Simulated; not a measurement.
## Random alloy of the zinc-blende GaP-InP line, x = 0.375 (64 atoms) under strain

How stiff is random alloy of the zinc-blende GaP-InP line, x = 0.375 (64 atoms), and how do its levels respond to strain?

Calculated with an electronic-structure code; Kohn-Sham DFT, PBE, PAW (set soft_2), plane waves.

**1. Starting point**

The cell holds 64 atoms: 20 Ga, 32 P and 12 In. Cell: a = 11.357 Å, b = 11.357 Å, c = 11.357 Å, α = 90.0°, β = 90.0°, γ = 90.0°. It derives from GaP (zinc-blende GaP-InP) and InP, repeated 2×2×2. Zinc-blende GaP-InP: 64 atoms, 12 of 32 Ga sites given to In at random, cell and internal coordinates interpolated linearly between the end members (Vegard's rule); not relaxed, displaced by a Gaussian of 0.02 Å. Lattice constants are starting values near those of PBE.

What the set-up can't give: Sampling is at Γ alone.

**2. Single point at the start**

The forces at the start show how far the geometry lies from a minimum of this functional.

File input.yaml:

```yaml
crystal:
  lattice:
    - [11.3575, 0.0, 0.0]
    - [0.0, 11.3575, 0.0]
    - [0.0, 0.0, 11.3575]
  atoms:
    - { symbol: Ga, position: [0.00286, 0.99892, 0.99907] }
    - { symbol: P, position: [0.12311, 0.12652, 0.12095] }
    - { symbol: In, position: [0.00307, 0.24866, 0.25056] }
    - { symbol: P, position: [0.12456, 0.37757, 0.37137] }
    - { symbol: In, position: [0.24943, 0.99932, 0.252] }
    - { symbol: P, position: [0.37306, 0.1247, 0.37345] }
    - { symbol: Ga, position: [0.25007, 0.25103, 0.99806] }
    - { symbol: P, position: [0.37702, 0.37659, 0.12588] }
    - { symbol: Ga, position: [0.00159, 0.9988, 0.49978] }
    - { symbol: P, position: [0.12335, 0.12453, 0.62593] }
    - { symbol: Ga, position: [0.99878, 0.2493, 0.74879] }
    - { symbol: P, position: [0.12351, 0.37382, 0.87498] }
    - { symbol: In, position: [0.24803, 0.00041, 0.75292] }
    - { symbol: P, position: [0.37631, 0.12466, 0.87344] }
    - { symbol: Ga, position: [0.24868, 0.25298, 0.50009] }
    - { symbol: P, position: [0.37388, 0.37534, 0.6287] }
    - { symbol: In, position: [0.00021, 0.50109, 0.00053] }
    - { symbol: P, position: [0.12438, 0.62299, 0.12438] }
    - { symbol: Ga, position: [0.99963, 0.75103, 0.25148] }
    - { symbol: P, position: [0.12664, 0.8755, 0.37656] }
    - { symbol: In, position: [0.24867, 0.50221, 0.2509] }
    - { symbol: P, position: [0.37448, 0.62586, 0.37487] }
    - { symbol: In, position: [0.25199, 0.75268, 0.00385] }
    - { symbol: P, position: [0.37254, 0.87246, 0.12411] }
    - { symbol: Ga, position: [0.00028, 0.50154, 0.50056] }
    - { symbol: P, position: [0.12144, 0.62446, 0.62646] }
    - { symbol: Ga, position: [0.00041, 0.75134, 0.74961] }
    - { symbol: P, position: [0.12465, 0.87533, 0.87572] }
    - { symbol: In, position: [0.25035, 0.50021, 0.74882] }
    - { symbol: P, position: [0.37566, 0.62521, 0.87699] }
    - { symbol: Ga, position: [0.25211, 0.75033, 0.49934] }
    - { symbol: P, position: [0.37388, 0.87575, 0.62514] }
    - { symbol: Ga, position: [0.49939, 8.0e-05, 0.99891] }
    - { symbol: P, position: [0.62623, 0.12421, 0.12716] }
    - { symbol: Ga, position: [0.50071, 0.25105, 0.24807] }
    - { symbol: P, position: [0.6253, 0.3763, 0.37332] }
    - { symbol: In, position: [0.74953, 6.0e-05, 0.24758] }
    - { symbol: P, position: [0.87555, 0.12649, 0.37349] }
    - { symbol: Ga, position: [0.75062, 0.24769, 0.99993] }
    - { symbol: P, position: [0.87215, 0.37697, 0.12572] }
    - { symbol: In, position: [0.49996, 0.99863, 0.50224] }
    - { symbol: P, position: [0.62846, 0.12173, 0.62718] }
    - { symbol: Ga, position: [0.50287, 0.2506, 0.74789] }
    - { symbol: P, position: [0.62652, 0.37468, 0.87394] }
    - { symbol: In, position: [0.74783, 0.00097, 0.7514] }
    - { symbol: P, position: [0.8739, 0.12592, 0.87298] }
    - { symbol: In, position: [0.75141, 0.25008, 0.49967] }
    - { symbol: P, position: [0.87482, 0.37653, 0.62632] }
    - { symbol: Ga, position: [0.50093, 0.50024, 0.00014] }
    - { symbol: P, position: [0.62609, 0.62541, 0.1262] }
    - { symbol: Ga, position: [0.49945, 0.74571, 0.25183] }
    - { symbol: P, position: [0.62885, 0.87578, 0.37482] }
    - { symbol: Ga, position: [0.74976, 0.49979, 0.25003] }
    - { symbol: P, position: [0.87302, 0.62409, 0.37324] }
    - { symbol: Ga, position: [0.75044, 0.74948, 0.00087] }
    - { symbol: P, position: [0.87469, 0.87674, 0.12538] }
    - { symbol: Ga, position: [0.50386, 0.49666, 0.49886] }
    - { symbol: P, position: [0.62659, 0.62945, 0.62456] }
    - { symbol: In, position: [0.50008, 0.7496, 0.75234] }
    - { symbol: P, position: [0.62449, 0.8762, 0.87444] }
    - { symbol: Ga, position: [0.74776, 0.50055, 0.75089] }
    - { symbol: P, position: [0.87728, 0.62481, 0.87391] }
    - { symbol: Ga, position: [0.75099, 0.75042, 0.50049] }
    - { symbol: P, position: [0.87487, 0.87704, 0.62565] }
kpoints:
  mp_grid: { grid: [1, 1, 1] }
hamiltonian:
  xc: pbe
scf:
  occupations: { method: fixed }
output:
  forces: true
```

On the command line:

```sh
$ dft run input.yaml --threads 4 --pin off --max-ram 8192MiB --backend cpu --events-out ev --progress --plain --runs-dir out
```

Numbers of over 12 decimals in the logs are rounded to 6 here.

The log of the run:

```text
[...]
Pseudopotentials: kind: paw
Pseudopotential: Ga, paw, valence charge 13, recommended cutoff 420 eV (normal), Ga.paw
Pseudopotential: P, paw, valence charge 5, recommended cutoff 420 eV (normal), P.paw
Pseudopotential: In, paw, valence charge 13, recommended cutoff 420 eV (normal), In.paw
[... 5 lines on functional and potentials left out ...]
Crystal: 64 atoms, lattice volume = 1465.036 Å³
Basis set: ecut = 420 eV, 28545 PW (Γ), exchange–correlation on 160×160×160 points (8 copies of the dense FFT grid, shifted against one another)
Bands: 352, of which v1, the nominal top of the filled ones, is band 288 counted from 1 (287 counted from 0)
Symmetry: 1 space group operations
Space group: P1 (ITA 1), of the structure as read, at distance tolerance 1.1e-4 Å
k-points: 1
[... 7 lines on functional and potentials left out ...]
Initial density: superposition of atomic densities (neutral atoms: chi_scale 0, normalization atom), corrected by the library's trained network
Initial wavefunctions: pseudopotential atomic-orbital guess
[...]
SCF iter   1: F=—  HF=-167030.002402 eV  |F-HF|=—  |Δ(HF+E_count)|=         —  Δρ=1.41e-3  dr2=2.72e-2  ethr=1.77e-3  ⟨swp⟩=6.0  Hψ=1192  notcnv=0  defer=60
preconditioner: auto → Resta (q_TF=auto, 2.335 Å⁻¹)  ε∞=3.9  [insulator: Δε(μ)=0.945 eV  Ē_g=13.642 eV  n_scr=304 (ndim 8)  ℏωp=23.3 eV  f_vac=0.020  ε∞_Penn≈3.9]
[...]
SCF iter   7: F=—  HF=-167029.968916 eV  |F-HF|=—  |Δ(HF+E_count)|=   6.57e-7  Δρ=3.74e-6  dr2=3.33e-7  ethr=3.60e-10  ⟨swp⟩=3.0  Hψ=581  notcnv=0  defer=62
SCF iter   8: F=-167029.968916 eV  HF=-167029.968916 eV  |F-HF|=3.45e-8  |Δ(HF+E_count)|=   1.02e-7  Δρ=1.87e-6  dr2=3.98e-8  ethr=1.74e-11  ⟨swp⟩=5.0  Hψ=1280  notcnv=0
SCF 1 converged in 8 iterations: F = -167029.968916 eV  dr2 = 3.98e-8
[...]
SCF converged after 8 iterations
Free energy (F): -167029.968916 eV
Harris-Foulkes:  -167029.968916 eV  (|F-HF|=3.45e-8)
Internal energy: -167029.968916 eV  (E = F + TS)
E sigma→0 (E₀):  -167029.968916 eV
Fermi energy:    6.698048 eV
--- Per-component energies (eV) ---
[...]
Σ components = -167029.968916   (vs F -167029.968916, Δ=0.00e0)
--- Forces (eV/Å), atoms counted from 1 ---
  atom   1  Ga    -0.39280057     0.16076641    -0.07456133
  atom   2  P      0.52473816    -0.36885115    -1.27615195
  atom   3  In    -0.50279390     0.26679651    -0.32400014
  atom   4  P      0.00437700    -0.11672675     2.17564347
[...]
atom  64  P      0.82690430    -0.88885026    -0.80651505
  max |Σ_I F_I| component: 1.05e-5 eV/Å
```

Elapsed: 12 s, on 4 threads of Intel Xeon 6975P-C (Granite Rapids), shared host; peak memory 1.8 GiB.

The r.m.s. force at the start is 0.66 eV/Å.

**3. Cell and atoms relaxed**

The cell is relaxed with the atoms, since the starting lattice needn't suit this functional.

File input.yaml:

```yaml
crystal:
  lattice:
    - [11.3575, 0.0, 0.0]
    - [0.0, 11.3575, 0.0]
    - [0.0, 0.0, 11.3575]
  atoms:
    [... the 64 atom lines of step 2 ...]
kpoints:
  mp_grid: { grid: [1, 1, 1] }
hamiltonian:
  xc: pbe
scf:
  occupations: { method: fixed }
output:
  forces: true
relax:
  f_tol: 0.05
  max_steps: 150
  cell: {}
```

The log of the run:

```text
[...]
Crystal: 64 atoms, lattice volume = 1465.036 Å³
Basis set: ecut = 420 eV, 28545 PW (Γ), exchange–correlation on 160×160×160 points (8 copies of the dense FFT grid, shifted against one another)
Bands: 352, of which v1, the nominal top of the filled ones, is band 288 counted from 1 (287 counted from 0)
Symmetry: 1 space group operations
[...]
k-points: 1
[...]
SCF iter   1: F=—  HF=-167030.002400 eV  |F-HF|=—  |Δ(HF+E_count)|=         —  Δρ=1.41e-3  dr2=2.72e-2  ethr=1.77e-3  ⟨swp⟩=6.0  Hψ=1192  notcnv=0  defer=60
[...]
SCF iter   7: F=—  HF=-167029.968916 eV  |F-HF|=—  |Δ(HF+E_count)|=   6.58e-7  Δρ=3.74e-6  dr2=3.33e-7  ethr=3.59e-10  ⟨swp⟩=3.0  Hψ=581  notcnv=0  defer=62
SCF iter   8: F=-167029.968916 eV  HF=-167029.968916 eV  |F-HF|=3.41e-8  |Δ(HF+E_count)|=   1.02e-7  Δρ=1.87e-6  dr2=3.98e-8  ethr=1.74e-11  ⟨swp⟩=5.0  Hψ=1280  notcnv=0
SCF 1 converged in 8 iterations: F = -167029.968916 eV  dr2 = 3.98e-8
[...]
relax step   1: F+E_penalty+E_count = -167029.96891611 eV  Δ(F+E_penalty+E_count) = +0.000e0 eV  max|allowed force component| = 2.267e0 eV/Å  Δτ_max = 0.0000 Å  P = +1.212 GPa  Ω = 1465.036 Å³  (8 SCF iters, dr2 threshold 1.00e-7 eV, accepted)
[...]
relax step   2: F+E_penalty+E_count = -167033.54729597 eV  Δ(F+E_penalty+E_count) = -3.578e0 eV  max|allowed force component| = 2.413e-1 eV/Å  Δτ_max = 0.1965 Å  P = -0.855 GPa  Ω = 1484.662 Å³  energy of the carried Pulay correction = -4.801e-3 eV  (7 SCF iters, dr2 threshold 6.40e-6 eV, accepted)
[...]
relax step   3: F+E_penalty+E_count = -167033.66470318 eV  Δ(F+E_penalty+E_count) = -1.174e-1 eV  max|allowed force component| = 2.055e-2 eV/Å  Δτ_max = 0.0392 Å  P = -0.154 GPa  Ω = 1469.149 Å³  energy of the carried Pulay correction = -1.011e-3 eV  (6 SCF iters, dr2 threshold 3.64e-6 eV, accepted)
[...]
relax step   4: F+E_penalty+E_count = -167033.66772242 eV  Δ(F+E_penalty+E_count) = -3.019e-3 eV  max|allowed force component| = 4.700e-3 eV/Å  Δτ_max = 0.0045 Å  P = +0.001 GPa  Ω = 1465.868 Å³  energy of the carried Pulay correction = -2.048e-4 eV  (6 SCF iters, dr2 threshold 8.59e-8 eV, accepted)
[...]
relax step   5: F+E_penalty+E_count = -167033.66766211 eV  Δ(F+E_penalty+E_count) = +6.032e-5 eV  max|allowed force component| = 4.697e-3 eV/Å  Δτ_max = 0.0000 Å  P = +0.001 GPa  Ω = 1465.868 Å³  stress off target by 5.53e-3 GPa  SCF on the basis re-selected at this cell (its energy is not comparable with the rows above)  (5 SCF iters)
basis re-selected at this cell: Δ(F+E_penalty+E_count) = +6.032e-5 eV, ΔP = -0.000 GPa vs the last step (what re-selecting the basis moved, of the pressure what is left beyond the Pulay correction that the steps carried, after the strain that the cell walked since its last selection, [...]
SCF converged after 5 iterations
Free energy (F): -167033.667662 eV
[...]
Internal energy: -167033.667662 eV  (E = F + TS)
E sigma→0 (E₀):  -167033.667662 eV
Fermi energy:    6.666088 eV
[...]
Σ components = -167033.667662   (vs F -167033.667662, Δ=0.00e0)
--- Forces (eV/Å), atoms counted from 1 ---
  atom   1  Ga     0.00074310    -0.00035547     0.00037565
  atom   2  P      0.00007901    -0.00093295    -0.00074229
  atom   3  In     0.00077497     0.00055496    -0.00024827
  atom   4  P     -0.00170030     0.00099207     0.00285723
[...]
atom  64  P     -0.00244805     0.00017308    -0.00059729
  max |Σ_I F_I| component: 1.26e-6 eV/Å
--- Stress (GPa, compression-positive) ---
        0.000056      -0.003531       0.001283
       -0.003531       0.000471       0.003642
        0.001283       0.003642       0.002388
  P = ⅓ Tr σ = 0.0010 GPa (0.010 kbar)
--- Relaxed structure (4 steps of the walk, 4 accepted, 1 SCFs on fresh bases) ---
  F+E_penalty+E_count = -167033.66766211 eV   max|allowed force component| = 4.697e-3 eV/Å   (the final SCF, on the basis selected at the relaxed cell)
  cell:  # Å, volume = 1465.8677 Å³
    - [11.359840, -0.00473523, 0.002133]
    - [-0.00473523, 11.359747, 0.00136149]
    - [0.002133, 0.00136149, 11.359364]
  atoms:
    - { symbol: Ga, position: [-0.00215158, 1.000168, 0.996820] }
    - { symbol: P, position: [0.126250, 0.123538, 0.110540] }
    - { symbol: In, position: [0.000672039, 0.249763, 0.250060] }
    - { symbol: P, position: [0.124097, 0.377907, 0.389521] }
[...]
- { symbol: P, position: [0.877319, 0.868963, 0.617270] }
```

It took 24 s on 4 threads; peak memory 1.9 GiB.

The relaxation converged after 4 steps, with a largest force component of 0.0047 eV/Å.

**4. Single point at the relaxed geometry**

One more single point at the end of the walk gives the fuller output and checks the residual forces.

File input.yaml:

```yaml
crystal:
  lattice:
    - [11.35984, -0.00474, 0.00213]
    - [-0.00474, 11.35975, 0.00136]
    - [0.00213, 0.00136, 11.35936]
  atoms:
    - { symbol: Ga, position: [0.99785, 0.00017, 0.99682] }
    - { symbol: P, position: [0.12625, 0.12354, 0.11054] }
    - { symbol: In, position: [0.00067, 0.24976, 0.25006] }
    - { symbol: P, position: [0.1241, 0.37791, 0.38952] }
    - { symbol: In, position: [0.25021, 4.0e-05, 0.25035] }
    - { symbol: P, position: [0.37374, 0.14173, 0.37272] }
    [... 52 atom lines left out ...]
    - { symbol: In, position: [0.50474, 0.74572, 0.75018] }
    - { symbol: P, position: [0.62582, 0.87615, 0.8896] }
    - { symbol: Ga, position: [0.75074, 0.50076, 0.74954] }
    - { symbol: P, position: [0.86566, 0.63285, 0.86655] }
    - { symbol: Ga, position: [0.75422, 0.74224, 0.49702] }
    - { symbol: P, position: [0.87732, 0.86896, 0.61727] }
kpoints:
  mp_grid: { grid: [1, 1, 1] }
hamiltonian:
  xc: pbe
scf:
  occupations: { method: fixed }
output:
  forces: true
  stress: true
  populations: true
  dos:
    method: { smearing: { sigma: 0.15 } }
    de: 0.1
    projected: { site_lists: { Ga: [Ga], In: [In], P: [P] } }
  eigenvalues: true
  write_density: true
  write_potential: true
  volumetric_format: npy
  elf: true
```

The log of the run:

```text
[...]
Crystal: 64 atoms, lattice volume = 1465.868 Å³
Basis set: ecut = 420 eV, 28539 PW (Γ), exchange–correlation on 160×160×160 points (8 copies of the dense FFT grid, shifted against one another)
Bands: 352, of which v1, the nominal top of the filled ones, is band 288 counted from 1 (287 counted from 0)
Symmetry: 1 space group operations
[...]
k-points: 1
[...]
SCF iter   1: F=—  HF=-167033.729570 eV  |F-HF|=—  |Δ(HF+E_count)|=         —  Δρ=1.58e-3  dr2=3.02e-2  ethr=1.77e-3  ⟨swp⟩=6.0  Hψ=1198  notcnv=0  defer=60
[...]
SCF iter   8: F=-167033.667662 eV  HF=-167033.667662 eV  |F-HF|=3.84e-8  |Δ(HF+E_count)|=   1.78e-7  Δρ=1.53e-6  dr2=4.64e-8  ethr=1.74e-11  ⟨swp⟩=25.0  Hψ=3880  notcnv=0
SCF 1 converged in 8 iterations: F = -167033.667662 eV  dr2 = 4.64e-8
[...]
SCF converged after 8 iterations
Free energy (F): -167033.667662 eV
[...]
Internal energy: -167033.667662 eV  (E = F + TS)
E sigma→0 (E₀):  -167033.667662 eV
Fermi energy:    6.666077 eV
[...]
--- Forces (eV/Å), atoms counted from 1 ---
  atom   1  Ga     0.00042837    -0.00062724     0.00022221
  atom   2  P     -0.00002103    -0.00131032    -0.00063504
  atom   3  In     0.00119978     0.00102117    -0.00007538
  atom   4  P     -0.00177665     0.00010632     0.00285379
  atom   5  In    -0.00050791    -0.00251093    -0.00001526
  atom   6  P     -0.00242877     0.00309817    -0.00036433
  atom   7  Ga    -0.00209176     0.00265913    -0.00071127
  atom   8  P     -0.00323944     0.00022192     0.00010557
  atom   9  Ga    -0.00017059    -0.00103650    -0.00061751
  atom  10  P     -0.00019931     0.00065219    -0.00175257
  atom  11  Ga    -0.00013914     0.00113133    -0.00067592
  atom  12  P      0.00077656    -0.00056401     0.00141982
  atom  13  In     0.00319194    -0.00180495     0.00177586
  atom  14  P     -0.00127916    -0.00268912    -0.00018627
[...]
atom  63  Ga    -0.00078467     0.00407009     0.00160320
  atom  64  P     -0.00243672     0.00053678    -0.00081398
  max |Σ_I F_I| component: 5.74e-6 eV/Å
--- Stress (GPa, compression-positive) ---
        0.000079      -0.003224       0.001452
       -0.003224       0.000478       0.003711
        0.001452       0.003711       0.002444
  P = ⅓ Tr σ = 0.0010 GPa (0.010 kbar)
--- Band table (eV) ---
[...]
--- Löwdin populations: 64 sites ---
  site symbol       q [e]
     0     Ga     12.9184
     1      P      5.1568
     2     In     12.6745
[...]
63      P      5.0936
  spilling = 0.002509 (of n_electrons = 576.000000)
```

Wall time 9.8 s (4 threads); peak memory 1.9 GiB; 36 s of CPU time.

The run gave:

```yaml
free_energy: -167033.6677 eV
free_energy_per_atom: -2609.9011 eV/atom
scf_cycles: 8
pressure: 0.001 GPa
r_m_s_force_component: 0.00176 eV/Å
longest_force: 0.0057 eV/Å
fermi_energy: 6.666 eV
spacing_of_highest_filled_and_lowest_empty_level: 0.9498 eV
spilling_of_the_projection: 0.002509
```

**5. Volume -3 %**

The relaxed cell is scaled evenly and the atoms are relaxed again; the stress at the end gives one point of P(V).

input.yaml, the sections that differ from step 4:

```yaml
crystal:
  lattice:
    - [11.24509, -0.00469, 0.00211]
    - [-0.00469, 11.245, 0.00135]
    - [0.00211, 0.00135, 11.24461]
  atoms:
    [... the 64 atom lines of step 4 ...]
output:
  forces: true
  eigenvalues: true
  stress: true
relax:
  f_tol: 0.05
  max_steps: 70
# kpoints, hamiltonian, scf: as in step 4
```

The log of the run:

```text
Warning: output.stress: scf.convergence.dr2_threshold = 1e-7 eV (the SCF's general default) is looser than the 6.4e-9 eV advised for a printed stress (1e-10 eV for each atom of the cell: 64). What an SCF threshold leaves in a stress goes as its square root, and in the free energy as the threshold itself, and one threshold admits the most on a small cell: [...]
[...]
Crystal: 64 atoms, lattice volume = 1421.892 Å³
Basis set: ecut = 420 eV, 27761 PW (Γ), exchange–correlation on 160×160×160 points (8 copies of the dense FFT grid, shifted against one another)
Bands: 352, of which v1, the nominal top of the filled ones, is band 288 counted from 1 (287 counted from 0)
Symmetry: 1 space group operations
[...]
k-points: 1
[...]
SCF iter   1: F=—  HF=-167033.399003 eV  |F-HF|=—  |Δ(HF+E_count)|=         —  Δρ=1.51e-3  dr2=3.19e-2  ethr=1.77e-3  ⟨swp⟩=6.0  Hψ=1255  notcnv=0  defer=60
[...]
SCF iter   5: F=—  HF=-167033.359456 eV  |F-HF|=—  |Δ(HF+E_count)|=   1.45e-4  Δρ=3.78e-5  dr2=1.57e-5  ethr=3.41e-8  ⟨swp⟩=2.0  Hψ=580  notcnv=0  defer=62
SCF iter   6: F=-167033.359466 eV  HF=-167033.359465 eV  |F-HF|=5.89e-7  |Δ(HF+E_count)|=   8.88e-6  Δρ=8.27e-6  dr2=1.57e-6  ethr=2.72e-9  ⟨swp⟩=18.0  Hψ=2385  notcnv=0
SCF 1 converged in 6 iterations: F = -167033.359466 eV  dr2 = 1.57e-6
[...]
relax step   1: F+E_penalty+E_count = -167033.35946567 eV  Δ(F+E_penalty+E_count) = +0.000e0 eV  max|allowed force component| = 4.536e-2 eV/Å  Δτ_max = 0.0000 Å  (6 SCF iters, dr2 threshold 6.25e-5 eV, accepted)
[...]
SCF iter   4: F=-167033.359466 eV  HF=-167033.359466 eV  |F-HF|=2.33e-9  |Δ(HF+E_count)|=   1.66e-7  Δρ=1.10e-6  dr2=1.78e-8  ethr=1.74e-11  ⟨swp⟩=5.0  Hψ=1329  notcnv=0
SCF 2 converged in 4 iterations: F = -167033.359466 eV  dr2 = 1.78e-8
relax step   2: F+E_penalty+E_count = -167033.35946640 eV  Δ(F+E_penalty+E_count) = -7.247e-7 eV  max|allowed force component| = 4.542e-2 eV/Å  Δτ_max = 0.0000 Å  (4 SCF iters, accepted)
SCF converged after 4 iterations
Free energy (F): -167033.359466 eV
[...]
Internal energy: -167033.359466 eV  (E = F + TS)
E sigma→0 (E₀):  -167033.359466 eV
Fermi energy:    7.042642 eV
[...]
Σ components = -167033.359466   (vs F -167033.359466, Δ=0.00e0)
--- Forces (eV/Å), atoms counted from 1 ---
  atom   1  Ga    -0.01931106     0.00056195     0.01622651
  atom   2  P     -0.00656372     0.00300239    -0.03337711
  atom   3  In     0.02107004     0.01568704    -0.01774061
  atom   4  P     -0.02056760     0.00214568     0.02960545
[...]
atom  64  P     -0.01835935    -0.00295718    -0.03025494
  max |Σ_I F_I| component: 1.49e-6 eV/Å
--- Stress (GPa, compression-positive) ---
        2.318259      -0.010328       0.005288
       -0.010328       2.318654       0.007429
        0.005288       0.007429       2.321062
  P = ⅓ Tr σ = 2.3193 GPa (23.193 kbar)
--- Band table (eV) ---
[...]
--- Relaxed structure (2 steps of the walk, 2 accepted, 0 SCFs on fresh bases) ---
  F+E_penalty+E_count = -167033.35946640 eV   max|allowed force component| = 4.542e-2 eV/Å
  atoms:
    - { symbol: Ga, position: [0.997850, 0.00017, 0.99682] }
    - { symbol: P, position: [0.12625, 0.123540, 0.110540] }
    - { symbol: In, position: [0.00067, 0.24976, 0.25006] }
    - { symbol: P, position: [0.124100, 0.37791, 0.38952] }
[...]
- { symbol: P, position: [0.87732, 0.868960, 0.61727] }
```

Elapsed: 12 s, on 4 threads; peak memory 1.9 GiB.

The program notes that the SCF threshold is loose for the stress.

The relaxation converged after 2 steps, 0 eV below its start, with a largest force component of 0.045 eV/Å.

Volume -3 %: the energy stands 0.308 eV above that of the reference, at a pressure of 2.32 GPa.

(Part 1 of 2 ends here.)

[Logs are printed without paths, hosts, clocks, repeated set-up lines and the standing remarks that a program may print on its own settings, such as how far it seeks lower states.]

[Hosts, paths, dates, database ids (printed as entryN), source tags and the programs' standing remarks are cut or masked in the printed files.]
